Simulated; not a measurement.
# Li6PN (built on the sites of a database entry of Li3P): phonons and vibrational spectra, part 2 of 2

How does Li6PN (built on the sites of a database entry of Li3P) vibrate, and is this structure a minimum?

DFT PBE+D4, scalar-relativistic, plane waves, PAW.

So far. Step 4 (Relaxing to small forces for the phonons): The largest force component left is 0.63 meV/Å and the pressure is -0.003 GPa, within the tolerances set. The cell now holds 11.48 Å³/atom. Step 5 (Linear response at the zone centre): Before it was imposed, the acoustic sum rule was missed by 1.5e-4 eV/Å² and the charge sum rule by 0.0018 e. Small misses are needed for a sound result but don't prove that mesh and cutoff are converged. The relaxed cell has a = 3.925, c = 6.887 Å (conventional setting).

The structure was built from a prototype and need not be the compound's stable phase.

## (6) Phonons on a q mesh

The mesh has a single point along some directions, so zone-edge points there are not solved. Linear response on a 3×3×1 q mesh gives force constants as far as a supercell of that size would, and the tensors from the zone-centre run are typed in so that the long-range dipole term is interpolated apart.

input.yaml reads:

```yaml
crystal:
  lattice:
    - [3.9248321692, 0.0, 0.0]
    - [-1.9624160846, 3.3990043641, 0.0]
    - [0.0, 0.0, 6.8870849042]
  atoms:
    - { symbol: Li, position: [0.0, 0.0, 0.25] }
    - { symbol: Li, position: [0.0, 0.0, 0.75] }
    - { symbol: Li, position: [0.3333333333, 0.6666666667, 0.554438051] }
    - { symbol: Li, position: [0.6666666667, 0.3333333333, 0.0938906504] }
    - { symbol: Li, position: [0.3333333333, 0.6666666667, 0.945561949] }
    - { symbol: Li, position: [0.6666666667, 0.3333333333, 0.4061093496] }
    - { symbol: "N", position: [0.3333333333, 0.6666666667, 0.25] }
    - { symbol: P, position: [0.6666666667, 0.3333333333, 0.75] }
kpoints:
  mp_grid: { grid: [9, 9, 6] }
hamiltonian:
  xc: pbe
  dispersion: d4
scf:
  occupations: { method: fixed }
output:
  eigenvalues: true
phonons:
  method: dfpt
  qmesh: [3, 3, 1]
  temperatures: { t_max: 1000, t_step: 50 }
  qpath:
    path:
      - [[0.0, 0.0, 0.0], [0.5, 0.0, 0.0], [0.33333333, 0.33333333, 0.0], [0.0, 0.0, 0.0], [0.0, 0.0, 0.5], [0.5, 0.0, 0.5], [0.33333333, 0.33333333, 0.5], [0.0, 0.0, 0.5]]
      - [[0.5, 0.0, 0.5], [0.5, 0.0, 0.0]]
      - [[0.33333333, 0.33333333, 0.5], [0.33333333, 0.33333333, 0.0]]
    npoints: 10
  non_analytic_term:
    high_frequency_dielectric_tensor: [[6.6136, 0.0, 0.0], [0.0, 6.6136, 0.0], [0.0, 0.0, 6.968]]
    born_effective_charges:
      - { species: Li, tensor: [[1.0433, 0.0, 0.0], [0.0, 1.0433, 0.0], [0.0, 0.0, 0.8758]] }
      - { species: Li, tensor: [[0.8151, 0.0, 0.0], [0.0, 0.8151, 0.0], [0.0, 0.0, 0.4331]] }
      - { species: Li, tensor: [[0.7833, 0.0, 0.0], [0.0, 0.7833, 0.0], [0.0, 0.0, 0.9907]] }
      - { species: Li, tensor: [[0.7634, 0.0, 0.0], [0.0, 0.7634, 0.0], [0.0, 0.0, 0.9529]] }
      - { species: Li, tensor: [[0.7833, 0.0, 0.0], [0.0, 0.7833, 0.0], [0.0, 0.0, 0.9907]] }
      - { species: Li, tensor: [[0.7634, 0.0, 0.0], [0.0, 0.7634, 0.0], [0.0, 0.0, 0.9529]] }
      - { species: "N", tensor: [[-2.6175, 0.0, 0.0], [0.0, -2.6175, 0.0], [0.0, 0.0, -2.7915]] }
      - { species: P, tensor: [[-2.3343, 0.0, 0.0], [0.0, -2.3343, 0.0], [0.0, 0.0, -2.4046]] }
    source: "zone-centre run at this cell"
```

The run is started by

```sh
$ dft run input.yaml --threads 8 --pin off --max-ram 14336MiB --backend cpu --events-out ev --progress --plain --runs-dir out
```

Run time: 2 min. Hardware: 8 threads of Arm Neoverse V2, shared host; peak memory 1.4 GiB.

This step gave:

| Item | Value |
| --- | --- |
| sum-rule residual before enforcement | 1.46e-4 eV/Å² |
| lowest mode on the q mesh (acoustic modes at Γ apart) | -147.4 cm⁻¹ |
| highest frequency at a solved wavevector (no LO-TO term at Γ) | 626.2 cm⁻¹ |

Frequencies (cm⁻¹) solved at each irreducible wavevector; negative means imaginary. Frequencies by wavevector, by row:

```tsv
q in reciprocal lattice units	star	mode 1	mode 2	mode 3	mode 4	mode 22	mode 23	mode 24
0 0 0	1	0	0	0	66.5	600.7	600.7	611.3
0 0.3333 0	6	-131.2	-123.2	121.2	133.9	597.6	604.9	624
0.3333 0.3333 0	2	-147.4	-105.1	-101.6	19.4	583.4	610.1	626.2
```

Symmetry leaves 3 wavevectors to solve. The lowest mode among them, the acoustic zeros apart, lies at q = (0.333, 0.333, 0) and is imaginary, 147.4i cm⁻¹, so the energy falls along it.

## (7) Another isotope, element Li, natural mass 6.94 amu

An isotope changes the mass and not the force constants, so no new electronic calculation is needed; the shifts show which modes move this element.

The same force constants with the mass of Li changed from 6.940 to 6.015 u (phonopy, no LO-TO term). Both lists are sorted by frequency; levels can cross, so a row need not hold one and the same mode. Modes under 3 cm⁻¹ are left out. Isotope shifts, by row, the first 40 of 60 rows:

```tsv
q	rank	natural mass (cm⁻¹)	changed mass (cm⁻¹)
0 0 0	4	66.53	67.76
0 0 0	5	66.53	67.76
0 0 0	6	168.5	181
0 0 0	7	168.5	181
0 0 0	8	181.5	188.3
0 0 0	9	181.5	188.3
0 0 0	10	234.6	247.6
0 0 0	11	253.8	266.5
0 0 0	12	363.3	389.3
0 0 0	13	389.6	413.1
0 0 0	14	389.6	416.7
0 0 0	15	401.1	416.7
0 0 0	16	404.6	434.6
0 0 0	17	404.6	434.6
0 0 0	18	431.4	454.2
0 0 0	19	441.5	472.8
0 0 0	20	441.9	472.8
0 0 0	21	441.9	474.2
0 0 0	22	600.7	639.9
0 0 0	23	600.7	639.9
0 0 0	24	611.3	656.6
0 0.3333 0	1	-131.2	-139.6
0 0.3333 0	2	-123.2	-128.8
0 0.3333 0	3	121.2	126.8
0 0.3333 0	4	133.9	137.9
0 0.3333 0	5	134.4	141
0 0.3333 0	6	137.9	144.3
0 0.3333 0	7	188.2	192.2
0 0.3333 0	8	206.4	220.9
0 0.3333 0	9	262.2	273.9
0 0.3333 0	10	269.9	276.3
0 0.3333 0	11	278.3	285.4
0 0.3333 0	12	353.6	379
0 0.3333 0	13	359	385
0 0.3333 0	14	367.3	387.3
0 0.3333 0	15	383.6	403.5
0 0.3333 0	16	422.1	448.4
0 0.3333 0	17	424	453.4
0 0.3333 0	18	432.3	457.9
0 0.3333 0	19	463	494.3
```

A mode of this element alone would shift by +7.41 %. The highest zone-centre frequency without the field goes from 611.3 to 656.6 cm⁻¹ (+7.4 %). The product of the frequency ratios over all optical modes at Γ is 3.280; the product rule, (m/m′)^(3k/2) (M′/M)^(3/2) with k = 6 such atoms and M the mass of the cell, gives 3.280.

## (8) Another isotope, element N, natural mass 14.007 amu

The same for N, from 14.01 to 15.00 u.

A mode of this element alone would shift by -3.37 %. The highest zone-centre frequency without the field goes from 611.3 to 611.3 cm⁻¹ (+0.0 %). The product of the frequency ratios over all optical modes at Γ is 0.918; the product rule, (m/m′)^(3k/2) (M′/M)^(3/2) with k = 1 such atoms and M the mass of the cell, gives 0.918.

## (9) Summary of results

| Item | Value |
| --- | --- |
| space group after relaxation (within 0.01 Å) | P-6m2 |
| volume per atom | 11.5 Å³ |
| gap on the k-mesh | 0.490 eV |
| highest optical mode at the zone centre (no LO-TO term) | 611 cm⁻¹ |
| top of the zone-centre spectrum with the field | 612 cm⁻¹ |
| lowest optical zone-centre mode | 66.5 cm⁻¹ |
| mean high-frequency dielectric constant | 6.73 |
| mean static dielectric constant | 70.6 |
| largest Born charge (third of the trace) | -2.68 e |
| lowest mode on the q mesh (acoustic modes at Γ apart) | -147 cm⁻¹ |
| imaginary modes on the 3×3×1 q mesh | yes |

In words: Modes are clearly imaginary (beyond 10i cm⁻¹) at 2 of the 3 irreducible wavevectors, most at q = (0.333, 0.333, 0) (147.4i cm⁻¹), so this structure is not a minimum of the energy. Without the field, the optical modes at Γ span 67 to 611 cm⁻¹. The highest mode in this list at Γ, 611.3 cm⁻¹, is mostly motion of Li (100 % of the kinetic energy). With the macroscopic field of the longitudinal modes the top of the zone-centre spectrum lies at 612 cm⁻¹, against 611 cm⁻¹ without it. Lattice motion raises the mean dielectric constant from 6.732 to 70.63. The strongest infrared line is at 66 cm⁻¹. Averaged over orientations, the strongest Raman line at 532 nm and 300 K is at 405 cm⁻¹, among the modes without the field; their longitudinal partners can be Raman active too. The tensors are the static, non-resonant ones, while 532 nm light (2.33 eV) lies above the computed gap. The q mesh is too sparse to interpolate, so only the solved wavevectors are given. The program warns that the interpolation holds no quadrupole term, so branches close to Γ can be off in this crystal. In the phonons the program treats the change of the C6 weights of the dispersion term with coordination only in part. The starting cell was built on a prototype and not taken from a measurement, so the phase need not exist. These are harmonic frequencies at zero temperature: anharmonic shifts, linewidths and thermal expansion are left out.

[Logs are printed without paths, hosts, clocks, repeated set-up lines and the standing remarks that a program may print on its own settings, such as how far it seeks lower states.]

[Hosts, paths, dates, database ids (printed as entryN), source tags and the programs' standing remarks are cut or masked in the printed files.]
